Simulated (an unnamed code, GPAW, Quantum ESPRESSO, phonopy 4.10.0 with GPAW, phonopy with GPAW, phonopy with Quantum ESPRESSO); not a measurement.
# KMgI3 (Pm-3m): frozen phonons in the unit cell, part 2 of 3

Aim: the zone-centre modes of KMgI3 (Pm-3m) from the forces on displaced atoms, in more than one program.

unnamed code; DFT PBE, scalar-relativistic, plane waves, PAW (first level; the others are named where they enter).

So far. Step 4 (Relaxation): Little changed from the start: no atom moved by 0.005 Å and no cell edge by 0.1 %. Step 5 (Tight relaxation): The pressure is down to 0.004 GPa, small enough for phonons. The relaxed cell has a = 5.854 Å (conventional setting).

The structure was built from a prototype and need not be the compound's stable phase.

## 6. Reference phonons by linear response

Linear response needs no supercell and no finite shift, so it serves as the reference. The response to a field is asked too, for the Born charges and infrared strengths.

input.yaml

```yaml
crystal:
  lattice:
    - [5.8539717939, 0.0, 0.0]
    - [0.0, 5.8539717939, 0.0]
    - [0.0, 0.0, 5.8539717939]
  atoms:
    - { symbol: K, position: [0.0, 0.0, 0.0] }
    - { symbol: Mg, position: [0.5, 0.5, 0.5] }
    - { symbol: I, position: [0.5, 0.5, 0.0] }
    - { symbol: I, position: [0.5, 0.0, 0.5] }
    - { symbol: I, position: [0.0, 0.5, 0.5] }
kpoints:
  mp_grid: { grid: [4, 4, 4] }
hamiltonian:
  xc: pbe
scf:
  occupations: { method: fixed }
output:
  eigenvalues: true
phonons:
  method: dfpt
  dielectric: true
  rigid_motions: translations
```

Launch:

```console
dft run input.yaml --threads 2 --pin off --max-ram 5120MiB --backend cpu --events-out ev --progress --plain --runs-dir out
```

Numbers of over 12 decimals in the logs are rounded to 6 here.

Log:

```text
[...]
Crystal: 5 atoms, lattice volume = 200.610 Å³
Basis set: ecut = 420 eV, 3887 PW (Γ), exchange–correlation on 80×80×80 points (8 copies of the dense FFT grid, shifted against one another)
Bands: 42, of which v1, the nominal top of the filled ones, is band 35 counted from 1 (34 counted from 0)
Symmetry: 48 space group operations
k-points: 30 of 64 (irreducible under 2 space group operations, time reversal used)
[...]
SCF iter   1: F=—  HF=-26006.010647 eV  |F-HF|=—  |Δ(HF+E_count)|=         —  Δρ=8.31e-4  dr2=2.55e-3  ethr=1.77e-3  ⟨swp⟩=5.9  Hψ=4649  notcnv=0  defer=139
[...]
SCF iter   9: F=-26006.010129 eV  HF=-26006.010129 eV  |F-HF|=5.09e-11  |Δ(HF+E_count)|=  1.42e-10  Δρ=1.50e-7  dr2=8.63e-11  ethr=1.00e-12  ⟨swp⟩=19.7  Hψ=9951  notcnv=0
SCF 1 converged in 9 iterations: F = -26006.010129 eV  dr2 = 8.63e-11
[...]
DFPT response loops at Γ: preconditioner auto → none (the input reference at scf.mixing.eps_inf says where Resta's filter doesn't serve); β = 0.50; Broyden in place of MSR1
── the response to a field inside a basis, on 4×4×4 k-points: an SCF that follows is theirs, and a resumed run solves both again ──
Bands: 36, of which v1, the nominal top of the filled ones, is band 35 counted from 1 (34 counted from 0)
k-points: 4 of 64
[...]
Eigensolver: Dense (4 Hₖ)
SCF iter   1: F=—  HF=-26005.949206 eV  |F-HF|=—  |Δ(HF+E_count)|=         —  Δρ=1.45e-4  dr2=1.04e-5  ethr=1.00e-1
[...]
SCF iter   4: F=-26005.949226 eV  HF=-26005.949226 eV  |F-HF|=1.73e-8  |Δ(HF+E_count)|=   1.51e-7  Δρ=2.08e-6  dr2=6.42e-9  ethr=1.53e-10
SCF 1 converged in 4 iterations: F = -26005.949226 eV  dr2 = 6.42e-9
[...]
WARN: field response: ε∞ stands inside a basis, on 4×4×4 points; the force constants stand on the 4×4×4 k-mesh, whose period is 10.85 times the interband length at k = (0.0000, 0.0000, 0.0000), direct gap 1.682 eV, under 14: take them and everything formed from them as unconverged, and compare with a denser kpoints.mp_grid
SCF converged after 9 iterations
Free energy (F): -26006.010129 eV
[...]
Internal energy: -26006.010129 eV  (E = F + TS)
E sigma→0 (E₀):  -26006.010129 eV
Fermi energy:    3.803822 eV
[...]
--- Band table (eV; the first three rows and the last of 30) ---
  k-point 0: bands = [... 31 lower, 2.9919, 3.3139, 3.3139, 3.3139, 4.9959, 7.1590, 8.8745, 8.8745, ... 3 higher]
  k-point 1: bands = [... 31 lower, 2.8095, 2.8721, 3.2118, 3.2118, 5.9185, 7.8345, 9.1181, 9.1738, ... 3 higher]
  k-point 2: bands = [... 31 lower, 2.5559, 2.7617, 3.1718, 3.1718, 7.1614, 8.6279, 8.8838, 9.6025, ... 3 higher]
  k-point 29: bands = [... 31 lower, 2.8196, 3.8038, 3.8038, 3.8038, 7.5987, 8.1755, 8.1755, 8.1755, ... 3 higher]
--- Phonons (Γ-DFPT): 4 representative perturbations + reference, on 30 of 64 k-points (Σ response iterations 15) ---
  k mesh reduced under 2 symmetry operations, with k and −k counted as one. Each operation leaves every solved perturbation unchanged. A smaller set is not considered because the run solves the response to a homogeneous field
  ASR residual: 3.475e-4 → 0.000e0 eV/Å²; symmetrization residual: 7.484e-6 eV/Å²
  ASR residual per site (eV/Å²): 2.28e-5 3.47e-4 1.14e-4 1.14e-4 1.14e-4
  Γ frequencies (cm⁻¹): -24.43 -24.43 -24.43 0.00 0.00 0.00 24.08 24.08 24.08 51.84 51.84 51.84 141.64 141.64 141.64
  ε∞ (high-frequency dielectric tensor):
        3.883730     0.000000     0.000000
        0.000000     3.883730     0.000000
        0.000000     0.000000     3.883730
  softest optical mode at Γ: -24.43 cm⁻¹; the repairs (sum rule, projections) moved no ω² at Γ by more than (2.27 cm⁻¹)²
  Born effective charges Z* (e; rows j = field, columns β = displacement):
    site 0:
         1.37824    0.00000   -0.00000
         0.00000    1.37824    0.00000
         0.00000    0.00000    1.37824
    site 1:
         2.74196   -0.00000    0.00000
        -0.00000    2.74196    0.00000
         0.00000    0.00000    2.74196
    site 2:
        -0.79779    0.00000    0.00000
        -0.00000   -0.79779    0.00000
        -0.00000    0.00000   -2.52462
    site 3:
        -0.79779    0.00000   -0.00000
         0.00000   -2.52462    0.00000
         0.00000    0.00000   -0.79779
    site 4:
        -2.52462    0.00000    0.00000
        -0.00000   -0.79779    0.00000
         0.00000    0.00000   -0.79779
  Z* charge neutrality: 1.505e-2 e pre-enforcement
  solved inside a basis spanned on kpoints, on 4×4×4 k-points, its susceptibility summed on 8×8×8: ε∞ is read to err by 9.6e-3, Z* by 2.6e-2 e (field_mesh: kpoints solves on kpoints); Z* is corrected for what the basis lacks
  optical modes at Γ without the LO–TO term, one row a degenerate level:
      ω (cm⁻¹)  modes    IR ((D/Å)²/amu)
        -24.43      3             5.0719
         24.08      3             0.0000
         51.84      3             2.4528
        141.64      3            21.4180
  optical modes at Γ + LO–TO along q̂ = [1.0000, 0.0000, 0.0000]:
      ω (cm⁻¹)  modes    IR ((D/Å)²/amu)
        -24.43      2             3.3813
         24.08      3             0.0000
         28.94      1             0.1236
         51.84      2             1.6352
         66.22      1             0.3506
        141.64      2            14.2787
        208.18      1             9.1734
  optical modes at Γ + LO–TO along q̂ = [0.0000, 1.0000, 0.0000]:
      ω (cm⁻¹)  modes    IR ((D/Å)²/amu)
        -24.43      2             3.3813
         24.08      3             0.0000
         28.94      1             0.1236
         51.84      2             1.6352
         66.22      1             0.3506
        141.64      2            14.2787
        208.18      1             9.1734
  optical modes at Γ + LO–TO along q̂ = [0.0000, 0.0000, 1.0000]:
      ω (cm⁻¹)  modes    IR ((D/Å)²/amu)
        -24.43      2             3.3813
         24.08      3             0.0000
         28.94      1             0.1236
         51.84      2             1.6352
         66.22      1             0.3506
        141.64      2            14.2787
        208.18      1             9.1734
```

Wall time 93 s (2 threads of Arm Neoverse V2, shared host); peak memory 1.3 GiB.

Numbers from this step:

* sum-rule residual before enforcement: 3.47e-4 eV/Å²
* miss of the charge sum rule: 0.01505 e
* estimated error of the dielectric tensor: 0.009597
* estimated error of the Born charges: 0.02626 e
* highest optical zone-centre mode (no LO-TO term): 141.6 cm⁻¹
* lowest optical zone-centre mode: -24.43 cm⁻¹
* mean high-frequency dielectric constant: 3.884
* largest Born charge in size (third of the trace): 2.742 e
* highest mode moved by the LO-TO term: 208.2 cm⁻¹

No LO-TO term; unit eigenvectors of the mass-weighted matrix. Modes at Γ, with each element's share of the kinetic energy (negative means imaginary):

```
mode  frequency (cm⁻¹)  symmetry  K %  Mg %  I %
   1             -24.4       T1u   89     0   11
   2             -24.4       T1u   89     0   11
   3             -24.4       T1u   89     0   11
   4               0.0       T1u    9     5   86
   5               0.0       T1u    9     5   86
   6               0.0       T1u    9     5   86
   7              24.1       T2u    0     0  100
   8              24.1       T2u    0     0  100
   9              24.1       T2u    0     0  100
  10              51.8       T1u    3    30   67
  11              51.8       T1u    3    30   67
  12              51.8       T1u    3    30   67
  13             141.6       T1u    0    64   36
  14             141.6       T1u    0    64   36
  15             141.6       T1u    0    64   36
```

Displacements in mode 1 (-24.4 cm⁻¹), the largest set to 1:
```
K1   0.01  1.00  0.17
Mg2  0.00  0.04  0.01
I3   0.00 -0.14 -0.01
I4   0.00 -0.04 -0.02
I5   0.00 -0.14 -0.02
```

Displacements in mode 13 (141.6 cm⁻¹), the largest set to 1:
```
K1   0.00  0.01 -0.01
Mg2  0.00 -0.83  1.00
I3   0.00 -0.05 -0.32
I4   0.00  0.26  0.06
I5   0.00 -0.05  0.06
```

Transverse modes; imaginary modes left out. Infrared lines, with heights relative to the strongest:

```
position (cm⁻¹)  label  IR intensity ((D/Å)²/amu), degenerate modes summed, relative
             24    T2u                                                           0.0
             52    T1u                                                            11
            142    T1u                                                           100
```

The lowest optical mode at Γ is imaginary, 24i cm⁻¹.

## 7. Displaced cells, GPAW PBE

At the zone centre all cells move alike, so single atoms of the unit cell are moved, by 0.02 Å along the few directions that symmetry leaves unlike. Plane waves don't move with the atoms and converge with the cutoff; the PAW setups add fixed atomic parts.

This step: DFT PBE, scalar-relativistic, plane waves, GPAW PAW setups (GPAW 26.7.0).

forces.py

```python
import os
import numpy as np
from ase.io import read, write
from gpaw import GPAW, PW, FermiDirac
from glob import glob
from ase.parallel import parprint, world

def calculator(label):
    return GPAW(mode=PW(600), xc='PBE', kpts={'size': (4, 4, 4), 'gamma': True}, occupations=FermiDirac(0.01),
                convergence={'forces': 1e-4, 'density': 1e-7}, maxiter=200, txt=label + '.txt')

forces = []
for name in sorted(glob('POSCAR-*')):
    atoms = read(name, format='vasp')
    atoms.calc = calculator(name.replace('POSCAR', 'disp'))
    forces.append(atoms.get_forces())
    parprint(name, 'energy', round(atoms.get_potential_energy(), 6), 'eV  largest force', round(float(abs(forces[-1]).max()), 5), 'eV/A', flush=True)
if world.rank == 0:
    np.save('forces.npy', np.array(forces))
```

POSCAR

```
K  Mg I 
 1.0000000000000000
     5.8539717939000004    0.0000000000000000    0.0000000000000000
     0.0000000000000000    5.8539717939000004    0.0000000000000000
     0.0000000000000000    0.0000000000000000    5.8539717939000004
 K   Mg  I  
   1   1   3
Direct
  0.0000000000000000  0.0000000000000000  0.0000000000000000
  0.4999999999999999  0.4999999999999999  0.4999999999999999
  0.4999999999999999  0.4999999999999999  0.0000000000000000
  0.4999999999999999  0.0000000000000000  0.4999999999999999
  0.0000000000000000  0.4999999999999999  0.4999999999999999
```

displace.py

```python
import phonopy
from phonopy.interface.calculator import read_crystal_structure, write_supercells_with_displacements

cell, info = read_crystal_structure('POSCAR', interface_mode='vasp')
ph = phonopy.Phonopy(cell, supercell_matrix=[1, 1, 1], primitive_matrix='P')
ph.generate_displacements(distance=0.02)
write_supercells_with_displacements('vasp', ph.supercell, ph.supercells_with_displacements)
ph.save('phonopy_disp.yaml')
print(len(ph.supercells_with_displacements), 'displaced supercells of', len(ph.supercell), 'atoms')
```

Launch:

```console
python displace.py
mpirun -n 2 gpaw python forces.py
```

Log:

```text
POSCAR-001 energy -13.04291 eV  largest force 0.00148 eV/A
POSCAR-002 energy -13.042654 eV  largest force 0.03425 eV/A
POSCAR-003 energy -13.042494 eV  largest force 0.05096 eV/A
```

The largest force components lie between 0.0015 and 0.051 eV/Å; forces this small want a tight SCF.

## 8. From forces to phonons, GPAW PBE

Forces over shifts give the constants, symmetry fills in the rest, and the drift of the forces is removed so that the acoustic modes vanish at Γ.

phonons.py

```python
import numpy as np
import phonopy

ph = phonopy.load('phonopy_disp.yaml', produce_fc=False, is_nac=False)
f = np.load('forces.npy')
ph.forces = f - f.mean(axis=1, keepdims=True)
ph.produce_force_constants()
ph.symmetrize_force_constants()
ph.run_qpoints([[0, 0, 0]])
print('THz', np.round(ph.qpoints.frequencies[0], 3))
ph.set_irreps([0, 0, 0], degeneracy_tolerance=0.05)
ph.show_irreps()
```

Launch:

```console
python phonons.py
```

Log:

```text
THz [-0.745 -0.745 -0.745 -0.    -0.     0.     0.714  0.714  0.714  1.542
  1.542  1.542  4.247  4.247  4.247]

-------------------------------
  Irreducible representations
-------------------------------
q-point: [0. 0. 0.]
Point group: m-3m
Point group at q-point: m-3m

Original rotation matrices:

     1         2         3         4         5         6
 --------  --------  --------  --------  --------  --------
  1  0  0  -1  0  0   0 -1  0   0  1  0  -1  0  0   1  0  0
  0  1  0   0 -1  0   1  0  0  -1  0  0   0 -1  0   0  1  0
  0  0  1   0  0 -1   0  0  1   0  0 -1   0  0  1   0  0 -1

     7         8         9        10        11        12
 --------  --------  --------  --------  --------  --------
  0  1  0   0 -1  0   1  0  0  -1  0  0   0 -1  0   0  1  0
 -1  0  0   1  0  0   0 -1  0   0  1  0  -1  0  0   1  0  0
  0  0  1   0  0 -1   0  0 -1   0  0  1   0  0 -1   0  0  1

    13        14        15        16        17        18
 --------  --------  --------  --------  --------  --------
 -1  0  0   1  0  0   0  1  0   0 -1  0   0  0  1   0  0 -1
  0  1  0   0 -1  0   1  0  0  -1  0  0   1  0  0  -1  0  0
  0  0 -1   0  0  1   0  0 -1   0  0  1   0  1  0   0 -1  0

    19        20        21        22        23        24
 --------  --------  --------  --------  --------  --------
  0  0  1   0  0 -1   0  0  1   0  0 -1   0  0  1   0  0 -1
  0 -1  0   0  1  0  -1  0  0   1  0  0   0  1  0   0 -1  0
  1  0  0  -1  0  0   0 -1  0   0  1  0  -1  0  0   1  0  0

    25        26        27        28        29        30
 --------  --------  --------  --------  --------  --------
  0  0 -1   0  0  1   0  0 -1   0  0  1   0  0 -1   0  0  1
  1  0  0  -1  0  0   0 -1  0   0  1  0  -1  0  0   1  0  0
  0 -1  0   0  1  0  -1  0  0   1  0  0   0  1  0   0 -1  0

    31        32        33        34        35        36
 --------  --------  --------  --------  --------  --------
  0  0 -1   0  0  1   0  1  0   0 -1  0   1  0  0  -1  0  0
[...]
37        38        39        40        41        42
 --------  --------  --------  --------  --------  --------
[...]
43        44        45        46        47        48
 --------  --------  --------  --------  --------  --------
[...]
Transformation matrix:

 1.000  0.000  0.000
 0.000  1.000  0.000
 0.000  0.000  1.000

Rotation matrices after transformation matrix:

     E         i        C4        S4       C4^2       sgh
 --------  --------  --------  --------  --------  --------
[...]
C4        S4       C4^2       sgh       C2        sgd
 --------  --------  --------  --------  --------  --------
[...]
C4^2       sgh       C2        sgd       C3        S6
 --------  --------  --------  --------  --------  --------
[...]
C2        sgd       C3        S6        C4        S4
 --------  --------  --------  --------  --------  --------
[...]
C3        S6        C2        sgd       C3        S6
 --------  --------  --------  --------  --------  --------
[...]
C4        S4        C3        S6        C4        S4
 --------  --------  --------  --------  --------  --------
[...]
0  1  0   0 -1  0   0  0  1   0  0 -1   0  0  1   0  0 -1
  1  0  0  -1  0  0   1  0  0  -1  0  0   0 -1  0   0  1  0

    C3        S6        C2        sgd       C3        S6
 --------  --------  --------  --------  --------  --------
  0 -1  0   0  1  0  -1  0  0   1  0  0   0 -1  0   0  1  0
  0  0  1   0  0 -1   0  0  1   0  0 -1   0  0 -1   0  0  1
 -1  0  0   1  0  0   0  1  0   0 -1  0   1  0  0  -1  0  0

    C2        sgd       C3        S6        C4        S4
 --------  --------  --------  --------  --------  --------
 -1  0  0   1  0  0   0  1  0   0 -1  0   1  0  0  -1  0  0
  0  0 -1   0  0  1   0  0 -1   0  0  1   0  0 -1   0  0  1
  0 -1  0   0  1  0  -1  0  0   1  0  0   0  1  0   0 -1  0

Character table:

  1 (  -0.745): T1u
    ( 3,   0.0) ( 3, 180.0) ( 1,   0.0) ( 1, 180.0) ( 1, 180.0) ( 1,   0.0)
    ( 1,   0.0) ( 1, 180.0) ( 1, 180.0) ( 1,   0.0) ( 1, 180.0) ( 1,   0.0)
    ( 1, 180.0) ( 1,   0.0) ( 1, 180.0) ( 1,   0.0) ( 0,   0.0) ( 0,   0.0)
    ( 1, 180.0) ( 1,   0.0) ( 0,   0.0) ( 0,   0.0) ( 1,   0.0) ( 1, 180.0)
    ( 0,   0.0) ( 0,   0.0) ( 1, 180.0) ( 1,   0.0) ( 0,   0.0) ( 0,   0.0)
    ( 1,   0.0) ( 1, 180.0) ( 0,   0.0) ( 0,   0.0) ( 1,   0.0) ( 1, 180.0)
    ( 0,   0.0) ( 0,   0.0) ( 1, 180.0) ( 1,   0.0) ( 0,   0.0) ( 0,   0.0)
    ( 1, 180.0) ( 1,   0.0) ( 0,   0.0) ( 0,   0.0) ( 1,   0.0) ( 1, 180.0)

  4 (  -0.000): T1u
    ( 3,   0.0) ( 3, 180.0) ( 1,   0.0) ( 1, 180.0) ( 1, 180.0) ( 1,   0.0)
    ( 1,   0.0) ( 1, 180.0) ( 1, 180.0) ( 1,   0.0) ( 1, 180.0) ( 1,   0.0)
    ( 1, 180.0) ( 1,   0.0) ( 1, 180.0) ( 1,   0.0) ( 0,   0.0) ( 0,   0.0)
    ( 1, 180.0) ( 1,   0.0) ( 0,   0.0) ( 0,   0.0) ( 1,   0.0) ( 1, 180.0)
    ( 0,   0.0) ( 0,   0.0) ( 1, 180.0) ( 1,   0.0) ( 0,   0.0) ( 0,   0.0)
    ( 1,   0.0) ( 1, 180.0) ( 0,   0.0) ( 0,   0.0) ( 1,   0.0) ( 1, 180.0)
    ( 0,   0.0) ( 0,   0.0) ( 1, 180.0) ( 1,   0.0) ( 0,   0.0) ( 0,   0.0)
    ( 1, 180.0) ( 1,   0.0) ( 0,   0.0) ( 0,   0.0) ( 1,   0.0) ( 1, 180.0)

  7 (   0.714): T2u
[...]
10 (   1.542): T1u
[...]
13 (   4.247): T1u
    ( 3,   0.0) ( 3, 180.0) ( 1,   0.0) ( 1, 180.0) ( 1, 180.0) ( 1,   0.0)
    ( 1,   0.0) ( 1, 180.0) ( 1, 180.0) ( 1,   0.0) ( 1, 180.0) ( 1,   0.0)
    ( 1, 180.0) ( 1,   0.0) ( 1, 180.0) ( 1,   0.0) ( 0,   0.0) ( 0,   0.0)
    ( 1, 180.0) ( 1,   0.0) ( 0,   0.0) ( 0,   0.0) ( 1,   0.0) ( 1, 180.0)
    ( 0,   0.0) ( 0,   0.0) ( 1, 180.0) ( 1,   0.0) ( 0,   0.0) ( 0,   0.0)
    ( 1,   0.0) ( 1, 180.0) ( 0,   0.0) ( 0,   0.0) ( 1,   0.0) ( 1, 180.0)
    ( 0,   0.0) ( 0,   0.0) ( 1, 180.0) ( 1,   0.0) ( 0,   0.0) ( 0,   0.0)
    ( 1, 180.0) ( 1,   0.0) ( 0,   0.0) ( 0,   0.0) ( 1,   0.0) ( 1, 180.0)
```

Numbers from this step:

| Item | Value |
| --- | --- |
| highest optical zone-centre mode (no LO-TO term) | 141.7 cm⁻¹ |
| lowest optical zone-centre mode | -24.86 cm⁻¹ |

No LO-TO term; unit eigenvectors of the mass-weighted matrix. The modes at Γ (shares of kinetic energy by element, %) (negative means imaginary):

```
mode  frequency (cm⁻¹)  symmetry  K %  Mg %  I %
   1             -24.9       T1u   88     0   11
   2             -24.9       T1u   88     0   11
   3             -24.9       T1u   88     0   11
   4               0.0       T1u    9     5   86
   5               0.0       T1u    9     5   86
   6               0.0       T1u    9     5   86
   7              23.8       T2u    0     0  100
   8              23.8       T2u    0     0  100
   9              23.8       T2u    0     0  100
  10              51.4       T1u    3    31   67
  11              51.4       T1u    3    31   67
  12              51.4       T1u    3    31   67
  13             141.7       T1u    0    64   36
  14             141.7       T1u    0    64   36
  15             141.7       T1u    0    64   36
```

The highest optical mode goes from 141.6 cm⁻¹ in the first level to 141.7 cm⁻¹ in the same cell.

## 9. The two compared: unnamed-code PBE and GPAW PBE 600

Modes are matched by rank at each shared wavevector, so modes of unlike symmetry can be paired where their order differs.

Worked out from the results:

- root-mean-square difference: 0.33 cm⁻¹
- largest difference: 0.43 cm⁻¹

Mode numbers are those of the first run; the acoustic modes at Γ are left out. Frequencies side by side, by row:

```
q (reciprocal lattice)  mode  unnamed PBE (cm⁻¹)  GPAW PBE 600 (cm⁻¹)
                 0 0 0     1             -24.43               -24.86
                 0 0 0     2             -24.43               -24.86
                 0 0 0     3             -24.43               -24.86
                 0 0 0     7              24.08                 23.8
                 0 0 0     8              24.08                 23.8
                 0 0 0     9              24.08                 23.8
                 0 0 0    10              51.84                51.43
                 0 0 0    11              51.84                51.43
                 0 0 0    12              51.84                51.43
                 0 0 0    13              141.6                141.7
                 0 0 0    14              141.6                141.7
                 0 0 0    15              141.6                141.7
```

The largest difference on the solved modes is 0.43 cm⁻¹, 0.30 % of the first level's highest frequency.

[end of part 2 of 3]

[Host names and launcher messages were left out of these logs when they were recorded.]

[Logs are printed without paths, hosts, clocks, repeated set-up lines and the standing remarks that a program may print on its own settings, such as how far it seeks lower states.]

[Hosts, paths, dates, database ids (printed as entryN), source tags and the programs' standing remarks are cut or masked in the printed files.]

[This study's Quantum ESPRESSO runs used version 7.5.]
